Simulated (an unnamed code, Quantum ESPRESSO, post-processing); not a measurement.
# V(110), 4 layers, one monolayer of Li on longbridge sites against a metal electrode, part 4 of 6

Aim: potential against charge for V(110), 4 layers, one monolayer of Li on longbridge sites facing a metal electrode, and the capacitance that follows.

Quantum ESPRESSO 7.5; plane-wave DFT, PBE, GBRV ultrasoft pseudopotentials; geometry by the unnamed code with PAW datasets.

So far. Step 5 (Ground state): The electrode's potential over the Fermi level goes from 2.789 to 3.800 eV, the far face's from 4.841 to 4.833 eV. Step 6 (SCF with pw.x: charge 0.0097 e): The electrode's potential over the Fermi level goes from 3.800 to 4.841 eV, the far face's from 4.833 to 4.840 eV.

**7. Self-consistent run: charge 0.0193 e**

File q4.in:

```
&control
  prefix = 'q4'
  outdir = './out'
  pseudo_dir = './pseudo'
  calculation = 'scf'
  tprnfor = .true.
/
&system
  ibrav = 0
  nat = 5
  ntyp = 2
  ecutwfc = 40
  ecutrho = 200
  occupations = 'smearing'
  smearing = 'mv'
  degauss = 0.02
  assume_isolated = 'esm'
  esm_bc = 'bc3'
  tot_charge = 0.0193
/
&electrons
  conv_thr = 1e-08
  mixing_beta = 0.4
  electron_maxstep = 120
  mixing_mode = 'local-TF'
  startingpot = 'file'
/
ATOMIC_SPECIES
  V   50.9415  v_pbe_v1.4.uspp.F.UPF
  Li  6.9400  li_pbe_v1.4.uspp.F.UPF
CELL_PARAMETERS angstrom
  2.13546247920000 -1.51000000000000 0.00000000000000
  2.13546247920000 1.51000000000000 0.00000000000000
  0.00000000000000 0.00000000000000 24.40638743760000
ATOMIC_POSITIONS crystal
  V   0.000000000000 0.000000000000 -0.101970056682
  V   0.500000000000 0.500000000000 -0.014474007382
  V   -0.000000000000 -0.000000000000 0.071231307135
  V   0.500000000000 0.500000000000 0.153285545736
  Li  -0.000000000000 -0.000000000000 0.250709808080
K_POINTS automatic
  12 12 1 0 0 0
```

Started as:

```
$ cp -r out/q3.save out/q4.save
$ OMP_NUM_THREADS=1 mpirun -n 4 pw.x -nk 4 -in q4.in > q4.out
```

The log of the run:

```text
[banner, memory and clock lines left out]
Program PWSCF v.7.5 starts
[...]
Message from routine setup:
[...]
number of electrons       =        54.98
     number of Kohn-Sham states=           33
     kinetic-energy cutoff     =      40.0000  Ry
     charge density cutoff     =     200.0000  Ry
[...]
number of k points=    43  Marzari-Vanderbilt smearing, width (Ry)=  0.0200
[...]
Dense  grid:    50665 G-vectors     FFT dimensions: (  24,  24, 216)
[...]
The initial density is read from file :
[...]
negative rho (up, down):  8.069E-03 0.000E+00
     Starting wfcs are   45 randomized atomic wfcs
[...]
negative rho (up, down):  8.014E-03 0.000E+00
[...]
estimated scf accuracy    <       4.72492778 Ry
[...]
negative rho (up, down):  7.885E-03 0.000E+00
[...]
estimated scf accuracy    <       2.01506455 Ry
[...]
negative rho (up, down):  7.907E-03 0.000E+00
[...]
estimated scf accuracy    <       0.15496024 Ry
[...]
negative rho (up, down):  7.929E-03 0.000E+00
[...]
estimated scf accuracy    <       0.04182074 Ry
[...]
negative rho (up, down):  7.931E-03 0.000E+00
[...]
estimated scf accuracy    <       0.69778083 Ry
[...]
negative rho (up, down):  7.954E-03 0.000E+00
[...]
estimated scf accuracy    <       0.02590414 Ry
[...]
negative rho (up, down):  7.962E-03 0.000E+00
[...]
estimated scf accuracy    <       0.06547686 Ry
[...]
negative rho (up, down):  7.949E-03 0.000E+00
[...]
estimated scf accuracy    <       0.03901776 Ry
[...]
negative rho (up, down):  7.936E-03 0.000E+00
[...]
estimated scf accuracy    <       0.01339796 Ry
[...]
negative rho (up, down):  7.929E-03 0.000E+00
[...]
estimated scf accuracy    <       0.00415300 Ry
[...]
negative rho (up, down):  7.935E-03 0.000E+00
[...]
estimated scf accuracy    <       0.00119566 Ry
[...]
negative rho (up, down):  7.930E-03 0.000E+00
[...]
estimated scf accuracy    <       0.00178971 Ry
[...]
negative rho (up, down):  7.928E-03 0.000E+00
[...]
estimated scf accuracy    <       0.00125672 Ry
[...]
negative rho (up, down):  7.938E-03 0.000E+00
[...]
estimated scf accuracy    <       0.00107236 Ry
[...]
negative rho (up, down):  7.941E-03 0.000E+00
[...]
estimated scf accuracy    <       0.00304136 Ry
[...]
negative rho (up, down):  7.943E-03 0.000E+00
[...]
estimated scf accuracy    <       0.00678057 Ry
[...]
negative rho (up, down):  7.946E-03 0.000E+00
[...]
estimated scf accuracy    <       0.00005115 Ry
[...]
negative rho (up, down):  7.941E-03 0.000E+00
[...]
estimated scf accuracy    <       0.00007549 Ry
[...]
negative rho (up, down):  7.941E-03 0.000E+00
[...]
estimated scf accuracy    <       0.00016896 Ry
[...]
negative rho (up, down):  7.946E-03 0.000E+00
[...]
estimated scf accuracy    <       0.00006024 Ry
[...]
negative rho (up, down):  7.992E-03 0.000E+00
[...]
estimated scf accuracy    <       0.00000608 Ry
[...]
negative rho (up, down):  7.990E-03 0.000E+00
[...]
estimated scf accuracy    <       0.00006721 Ry
[...]
negative rho (up, down):  7.997E-03 0.000E+00
[...]
estimated scf accuracy    <       0.00010255 Ry
[...]
negative rho (up, down):  8.028E-03 0.000E+00
[...]
estimated scf accuracy    <       0.00005513 Ry
[...]
negative rho (up, down):  8.049E-03 0.000E+00
[...]
estimated scf accuracy    <       0.00001093 Ry
[...]
negative rho (up, down):  8.068E-03 0.000E+00
[...]
estimated scf accuracy    <       0.00000759 Ry
[...]
negative rho (up, down):  8.070E-03 0.000E+00
[...]
estimated scf accuracy    <       0.00000005 Ry
[...]
negative rho (up, down):  8.071E-03 0.000E+00
[...]
estimated scf accuracy    <       0.00000054 Ry
[...]
negative rho (up, down):  8.072E-03 0.000E+00
[...]
estimated scf accuracy    <       0.00000046 Ry
[...]
negative rho (up, down):  8.073E-03 0.000E+00
[...]
estimated scf accuracy    <       0.00000052 Ry
[...]
negative rho (up, down):  8.074E-03 0.000E+00
[...]
estimated scf accuracy    <       0.00000047 Ry
[...]
negative rho (up, down):  8.075E-03 0.000E+00
[...]
estimated scf accuracy    <       0.00000024 Ry
[...]
negative rho (up, down):  8.076E-03 0.000E+00
[...]
estimated scf accuracy    <       0.00000035 Ry
[...]
negative rho (up, down):  8.074E-03 0.000E+00
[...]
estimated scf accuracy    <       0.00000030 Ry
[...]
negative rho (up, down):  8.079E-03 0.000E+00
[...]
estimated scf accuracy    <       0.00000066 Ry
[...]
negative rho (up, down):  8.082E-03 0.000E+00
[...]
estimated scf accuracy    <       0.00000012 Ry
[...]
negative rho (up, down):  8.081E-03 0.000E+00
[...]
estimated scf accuracy    <       0.00000007 Ry
[...]
negative rho (up, down):  8.081E-03 0.000E+00
[...]
estimated scf accuracy    <       0.00000004 Ry
[...]
negative rho (up, down):  8.079E-03 0.000E+00
[...]
estimated scf accuracy    <       0.00000003 Ry
[...]
negative rho (up, down):  8.077E-03 0.000E+00
[...]
the Fermi energy is    -5.8971 ev
!    total energy              =    -594.63470350 Ry
     estimated scf accuracy    <          6.2E-09 Ry
     smearing contrib. (-TS)   =       0.00087981 Ry
     internal energy E=F+TS    =    -594.63558331 Ry
[...]
one-electron contribution =  -61017.50258464 Ry
     hartree contribution      =   30488.33194030 Ry
     xc contribution           =     -81.81903679 Ry
     ewald contribution        =   30016.35409782 Ry
     convergence has been achieved in  40 iterations
     negative rho (up, down):  8.077E-03 0.000E+00
[...]
Total force =     0.029602     Total SCF correction =     0.000250
[...]
```

This step gave:

| Quantity | Value |
| --- | --- |
| Fermi energy | -5.897 eV |
| vacuum line at the lower end of the cell, over the Fermi level | 4.833 eV |
| slope of the potential above | 0.5419 eV/Å |
| vacuum line at the upper end of the cell, over the Fermi level | 5.897 eV |

The electrode's potential over the Fermi level goes from 4.841 to 5.897 eV, the far face's from 4.840 to 4.833 eV.

**8. Ground state: charge 0.0387 e**

q5.in, as its differences from the input of step 7:

```diff
@@ -1,3 +1,3 @@
 &control
-  prefix = 'q4'
+  prefix = 'q5'
   outdir = './out'
@@ -18,3 +18,3 @@
   esm_bc = 'bc3'
-  tot_charge = 0.0193
+  tot_charge = 0.0387
 /
```

Started as:

```
$ cp -r out/q4.save out/q5.save
$ OMP_NUM_THREADS=1 mpirun -n 4 pw.x -nk 4 -in q5.in > q5.out
```

The log of the run:

```text
[banner, memory and clock lines left out]
Program PWSCF v.7.5 starts
[...]
Message from routine setup:
[...]
number of electrons       =        54.96
     number of Kohn-Sham states=           33
     kinetic-energy cutoff     =      40.0000  Ry
     charge density cutoff     =     200.0000  Ry
[...]
number of k points=    43  Marzari-Vanderbilt smearing, width (Ry)=  0.0200
[...]
Dense  grid:    50665 G-vectors     FFT dimensions: (  24,  24, 216)
[...]
The initial density is read from file :
[...]
negative rho (up, down):  8.074E-03 0.000E+00
     Starting wfcs are   45 randomized atomic wfcs
[...]
negative rho (up, down):  8.295E-03 0.000E+00
[...]
estimated scf accuracy    <      13.63575303 Ry
[...]
negative rho (up, down):  7.935E-03 0.000E+00
[...]
estimated scf accuracy    <       2.15959563 Ry
[...]
negative rho (up, down):  8.054E-03 0.000E+00
[...]
estimated scf accuracy    <       0.52227976 Ry
[...]
negative rho (up, down):  8.131E-03 0.000E+00
[...]
estimated scf accuracy    <       0.28927491 Ry
[...]
negative rho (up, down):  7.950E-03 0.000E+00
[...]
estimated scf accuracy    <       1.83266633 Ry
[...]
negative rho (up, down):  7.962E-03 0.000E+00
[...]
estimated scf accuracy    <       0.07028887 Ry
[...]
negative rho (up, down):  7.958E-03 0.000E+00
[...]
estimated scf accuracy    <       0.26579549 Ry
[...]
negative rho (up, down):  7.983E-03 0.000E+00
[...]
estimated scf accuracy    <       0.19768049 Ry
[...]
negative rho (up, down):  7.981E-03 0.000E+00
[...]
estimated scf accuracy    <       0.14860591 Ry
[...]
negative rho (up, down):  7.920E-03 0.000E+00
[...]
estimated scf accuracy    <       0.10825898 Ry
[...]
negative rho (up, down):  7.946E-03 0.000E+00
[...]
estimated scf accuracy    <       0.18926448 Ry
[...]
negative rho (up, down):  7.937E-03 0.000E+00
[...]
estimated scf accuracy    <       0.03683171 Ry
[...]
negative rho (up, down):  8.069E-03 0.000E+00
[...]
estimated scf accuracy    <       0.00000329 Ry
[...]
negative rho (up, down):  8.075E-03 0.000E+00
[...]
estimated scf accuracy    <       0.00000098 Ry
[...]
negative rho (up, down):  8.087E-03 0.000E+00
[...]
estimated scf accuracy    <       0.00000317 Ry
[...]
negative rho (up, down):  8.087E-03 0.000E+00
[...]
estimated scf accuracy    <       0.00000075 Ry
[...]
negative rho (up, down):  8.090E-03 0.000E+00
[...]
estimated scf accuracy    <       0.00000065 Ry
[...]
negative rho (up, down):  8.089E-03 0.000E+00
[...]
estimated scf accuracy    <       0.00000014 Ry
[...]
negative rho (up, down):  8.090E-03 0.000E+00
[...]
estimated scf accuracy    <       0.00000011 Ry
[...]
negative rho (up, down):  8.089E-03 0.000E+00
[...]
estimated scf accuracy    <       0.00000006 Ry
[...]
negative rho (up, down):  8.088E-03 0.000E+00
[...]
estimated scf accuracy    <       0.00000002 Ry
[...]
negative rho (up, down):  8.088E-03 0.000E+00
[...]
the Fermi energy is    -8.0927 ev
!    total energy              =    -594.62462198 Ry
     estimated scf accuracy    <          4.0E-09 Ry
     smearing contrib. (-TS)   =       0.00075989 Ry
     internal energy E=F+TS    =    -594.62538187 Ry
[...]
one-electron contribution =  -61008.60926257 Ry
     hartree contribution      =   30479.44413582 Ry
     xc contribution           =     -81.81435294 Ry
     ewald contribution        =   30016.35409782 Ry
     convergence has been achieved in  47 iterations
     negative rho (up, down):  8.088E-03 0.000E+00
[...]
Total force =     0.029785     Total SCF correction =     0.000353
[...]
```

Numbers from this step:

```
Fermi energy                                                   : -8.093 eV
vacuum line at the lower end of the cell, over the Fermi level : 4.826 eV
slope of the potential above                                   : 1.086 eV/Å
vacuum line at the upper end of the cell, over the Fermi level : 8.093 eV
```

The electrode's potential over the Fermi level goes from 5.897 to 8.093 eV, the far face's from 4.833 to 4.826 eV.

Gauss's law asks for a slope of 180.95 q/A = 1.086 eV/Å in the gap; the run gives 1.086.

Each curve counts from the Fermi level of its own run.

The potential energy (potential at -0.0193 e) oscillates, so the rows of the table below give means over windows of 2 Å about each position, cut where the curve ends. Its maxima inside the range that stand out by 2 % of the span (Å: eV): -1.5: -1.05, 0.7: -1.35, 2.7: -2.22, 5.1: 1.25, 8.7: 3.43. Its minima: -2.5: -20.9, -0.3: -20.6, 1.7: -20.6, 3.7: -20.7, 6.2: -4.16.

The runs together. Table of potential energy by z; means over each step:

```tsv
z (Å)	potential at -0.0193 e (eV)	potential at -0.0097 e (eV)	potential at 0 e (eV)	potential at 0.0097 e (eV)	potential at 0.0193 e (eV)	potential at 0.0387 e (eV)
-12	4.84	4.84	4.83	4.84	4.83	4.83
-10	4.84	4.84	4.83	4.84	4.83	4.83
-8	4.84	4.84	4.83	4.84	4.83	4.83
-6	4.80	4.80	4.79	4.80	4.79	4.79
-4	1.35	1.36	1.35	1.36	1.35	1.35
-2	-10.3	-10.3	-10.3	-10.2	-10.3	-10.3
0	-10.4	-10.4	-10.4	-10.4	-10.4	-10.4
2	-10.8	-10.8	-10.8	-10.8	-10.8	-10.8
4	-10.3	-10.3	-10.4	-10.4	-10.4	-10.4
6	-1.71	-1.71	-1.73	-1.74	-1.76	-1.80
8	2.75	2.77	2.79	2.81	2.85	2.94
10	2.97	3.36	3.78	4.23	4.69	5.69
12	2.19	2.97	3.80	4.66	5.54	7.38
```

**9. Potential against charge, and the capacitance**

This step gave:

* mean capacitance (straight-line fit): 2.297 μF/cm²
* effective gap ε₀/C: 3.855 Å

Electrode's potential less the Fermi level against charge of the slab:

```tsv
charge of the slab (1e13 e/cm²)	electrode's potential less the Fermi level (eV)
-2.99	1.83
-1.50	2.79
0.00	3.80
1.50	4.84
2.99	5.90
6.00	8.09
```

The differential capacitance by charge of the slab:

```tsv
charge of the slab (1e13 e/cm²)	differential capacitance (μF/cm²)
-2.25	2.49
-0.75	2.38
0.75	2.31
2.25	2.26
4.50	2.20
```

**10. Ground state: constant Fermi level -6.0 eV**

GC-SCF turns the question round: the Fermi level is set (gcscf_mu, against the electrode) and the charge is found.

mu0.in, as its differences from the input of step 8:

```diff
@@ -1,3 +1,3 @@
 &control
-  prefix = 'q5'
+  prefix = 'mu0'
   outdir = './out'
@@ -18,10 +18,14 @@
   esm_bc = 'bc3'
-  tot_charge = 0.0387
+  lgcscf = .true.
+  gcscf_mu = -6.0
+  gcscf_conv_thr = 0.001
 /
 &electrons
-  conv_thr = 1e-08
-  mixing_beta = 0.4
-  electron_maxstep = 120
-  mixing_mode = 'local-TF'
-  startingpot = 'file'
+  conv_thr = 1e-09
+  mixing_beta = 0.2
+  electron_maxstep = 160
+  mixing_mode = 'TF'
+  diagonalization = 'rmm-davidson'
+  diago_rmm_conv = .false.
+  diago_full_acc = .true.
 /
```

Started as:

```
$ OMP_NUM_THREADS=1 mpirun -n 4 pw.x -nk 4 -in mu0.in > mu0.out
```

The log of the run:

```text
[banner, memory and clock lines left out]
Program PWSCF v.7.5 starts

          URL

     Message from routine iosys:
     eigenvalues have to be converged: diago_rmm_conv=.TRUE.
     Message from routine setup:
     using ibrav=0 with symmetry is DISCOURAGED, use correct ibrav instead

     G-vector sticks info

     bravais-lattice index     =            0
     lattice parameter (alat)  =       4.9424  a.u.
     unit-cell volume          =    1062.1821 (a.u.)^3
     number of atoms/cell      =            5
     number of atomic types    =            2
     number of electrons       =        55.00
     number of Kohn-Sham states=           34
     kinetic-energy cutoff     =      40.0000  Ry
     charge density cutoff     =     200.0000  Ry
     scf convergence threshold =      1.0E-09
     mixing beta               =       0.2000
     number of iterations used =            8  TF        mixing
     Exchange-correlation=  SLA  PW   PBX  PBC
                           (   1   4   3   4   0   0   0)

     Effective Screening Medium Method
     Boundary Conditions: Vacuum-Slab-Metal
     total charge in unit cell        =   0.0000
     grid points for fit at edges     =        4

     >>>>> Grand-Canonical SCF is activated <<<<<
     Initial Total Charge  =     0.000000 e
     Target Fermi Energy   =    -6.000000 eV
     Thr. of Fermi Energy  =     0.001000 eV
     Wave-shift of Kerker  =     0.400000 bohr^-1
     Wave-shift of Hartree =     1.500000 bohr^-1
     Mixing Rate of Fermi  =     0.050000

     celldm(1)=   4.942384  celldm(2)=   0.000000  celldm(3)=   0.000000
     celldm(4)=   0.000000  celldm(5)=   0.000000  celldm(6)=   0.000000

     crystal axes: (cart. coord. in units of alat)
               a(1) = (   0.816497  -0.577350   0.000000 )
               a(2) = (   0.816497   0.577350   0.000000 )
               a(3) = (   0.000000   0.000000   9.331811 )

     reciprocal axes: (cart. coord. in units 2 pi/alat)
               b(1) = (  0.612372 -0.866025  0.000000 )
               b(2) = (  0.612372  0.866025 -0.000000 )
               b(3) = ( -0.000000  0.000000  0.107160 )

     PseudoPot. # 1 for V  read from file:
     ./pseudo/v_pbe_v1.4.uspp.F.UPF
     Pseudo is Ultrasoft + core correction, Zval = 13.0
     Generated by new atomic code, or converted to UPF format
     Using radial grid of  853 points,  6 beta functions with:
                l(1) =   0
                l(2) =   0
                l(3) =   1
                l(4) =   1
                l(5) =   2
                l(6) =   2
     Q(r) pseudized with  8 coefficients,  rinner =    1.100   1.100   1.100
                                                       1.100   1.100

     PseudoPot. # 2 for Li read from file:
     ./pseudo/li_pbe_v1.4.uspp.F.UPF
     Pseudo is Ultrasoft, Zval =  3.0
[...]
k(   23) = (  -0.2041241  -0.5773503   0.0000000), wk =   0.0555556
        k(   24) = (  -0.1530931  -0.5051815   0.0000000), wk =   0.0555556
        k(   25) = (  -0.1020621  -0.4330127   0.0000000), wk =   0.0555556
        k(   26) = (  -0.0510310  -0.3608439   0.0000000), wk =   0.0555556
        k(   27) = (   0.0000000  -0.2886751   0.0000000), wk =   0.0277778
        k(   28) = (   0.3061862   0.0000000   0.0000000), wk =   0.0277778
        k(   29) = (   0.3572173   0.0721688   0.0000000), wk =   0.0555556
        k(   30) = (   0.4082483   0.1443376   0.0000000), wk =   0.0555556
        k(   31) = (  -0.1530931  -0.6495191   0.0000000), wk =   0.0555556
        k(   32) = (  -0.1020621  -0.5773503   0.0000000), wk =   0.0555556
        k(   33) = (  -0.0510310  -0.5051815   0.0000000), wk =   0.0555556
        k(   34) = (   0.0000000  -0.4330127   0.0000000), wk =   0.0277778
        k(   35) = (   0.4082483   0.0000000   0.0000000), wk =   0.0277778
        k(   36) = (   0.4592793   0.0721688   0.0000000), wk =   0.0555556
        k(   37) = (  -0.1020621  -0.7216878   0.0000000), wk =   0.0555556
        k(   38) = (  -0.0510310  -0.6495191   0.0000000), wk =   0.0555556
        k(   39) = (  -0.0000000  -0.5773503   0.0000000), wk =   0.0277778
        k(   40) = (   0.5103104   0.0000000   0.0000000), wk =   0.0277778
        k(   41) = (  -0.0510310  -0.7938566   0.0000000), wk =   0.0555556
        k(   42) = (   0.0000000  -0.7216878   0.0000000), wk =   0.0277778
        k(   43) = (  -0.6123724   0.0000000   0.0000000), wk =   0.0138889

     Dense  grid:    50665 G-vectors     FFT dimensions: (  24,  24, 216)

     Smooth grid:    36095 G-vectors     FFT dimensions: (  20,  20, 192)

     Check: negative core charge=   -0.000003

     Initial potential from superposition of free atoms

     starting charge      54.5443, renormalised to      55.0000

     negative rho (up, down):  6.515E-03 0.000E+00
     Starting wfcs are   45 randomized atomic wfcs

     Self-consistent Calculation

     iteration #  1     ecut=    40.00 Ry     beta= 0.20
     Davidson diagonalization with overlap
     ethr =  1.00E-05,  avg # of iterations =101.2

     negative rho (up, down):  5.773E-02 0.000E+00

     total energy              =    -464.21001800 Ry
     estimated scf accuracy    <      30.35774980 Ry

     total charge of GC-SCF    =       0.07379491 e
     the Fermi energy          =      17.83435906 eV
                        (error :      23.83435906 eV)

     iteration #  2     ecut=    40.00 Ry     beta= 0.20
     Davidson diagonalization with overlap
     ethr =  1.00E-05,  avg # of iterations =108.0

     negative rho (up, down):  5.245E-02 0.000E+00

     total energy              =    -593.52029441 Ry
     estimated scf accuracy    <      25.79638482 Ry

     total charge of GC-SCF    =      -0.02187612 e
     the Fermi energy          =     -72.09141256 eV
                        (error :      66.09141256 eV)

     iteration #  3     ecut=    40.00 Ry     beta= 0.20
     RMM-DIIS diagonalization

 %%%%%%%%%%%%%%%%%%%%%%%%%%%%%%%%%%%%%%%%%%%%%%%%%%%%%%%%%%%%%%%%%%%%%%%%%%%%%%
     Error in routine c_bands (1):
     too many bands are not converged
 %%%%%%%%%%%%%%%%%%%%%%%%%%%%%%%%%%%%%%%%%%%%%%%%%%%%%%%%%%%%%%%%%%%%%%%%%%%%%%

     stopping ...
[the rest left out]
```

The program stopped the run after its cycles had begun.

The message: “c_bands (1): too many bands are not converged”. The eigensolver gave up; a looser start, smaller mixing or the cg solver usually get past it.

(Continued in part 5 of 6.)

[Logs are printed without paths, hosts, clocks, repeated set-up lines and the standing remarks that a program may print on its own settings, such as how far it seeks lower states.]

[Hosts, paths, dates, database ids (printed as entryN), source tags and the programs' standing remarks are cut or masked in the printed files.]

[Maps of the electrostatic potential energy from the unnamed code leave out the sawtooth potential of an applied field or a dipole correction, so their vacuum need not be flat; planar profiles and work functions include it.]
